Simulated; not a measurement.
```
! title: GeMoS4: relaxing a made-up structure
! method: DFT, PBEsol, plane-wave PAW, files of the set soft_1, scalar-relativistic, no spin, cell and ions relaxed at zero pressure; PAW set soft_1 (and 1 further level or step)
! program: unnamed code
! settings of one run: cutoff 420 eV, 8×8×8 k-mesh, Fermi-Dirac occupations, smearing width 0.05 eV, PAW set soft 1
! cost: 2 runs, 69 s in all on 4 threads of Arm Neoverse V1, shared host (the runs of this entry)
! notes: Bands cross the Fermi level, so it is a metal or semimetal at this level. Semilocal functionals can close a small real gap, so this isn’t settled for compounds with anions. The runs have no spin, and magnetism wasn’t tested.
! space group, relaxed: I-4m2
! conventional cell: a = 4.717, b = 4.717, c = 11.422 Å; α = 90.0°, β = 90.0°, γ = 90.0°
! volume per atom: 21.17 Å³ (guess 26.61)
CELL_PARAMETERS angstrom
-2.35829 2.35829 5.71105
2.35829 -2.35829 5.71105
2.35829 2.35829 -5.71105
ATOMIC_POSITIONS crystal
Mo 0.00000 0.00000 0.00000
Ge 0.75000 0.25000 0.50000
S 0.20420 0.20420 0.00000
S 0.54308 0.04308 0.50000
S 0.79580 0.79580 0.00000
S 0.95692 0.45692 0.50000
```

[Logs are printed without paths, hosts, clocks, repeated set-up lines and the standing remarks that a program may print on its own settings, such as how far it seeks lower states.]

[Hosts, paths, dates, database ids (printed as entryN), source tags and the programs' standing remarks are cut or masked in the printed files.]
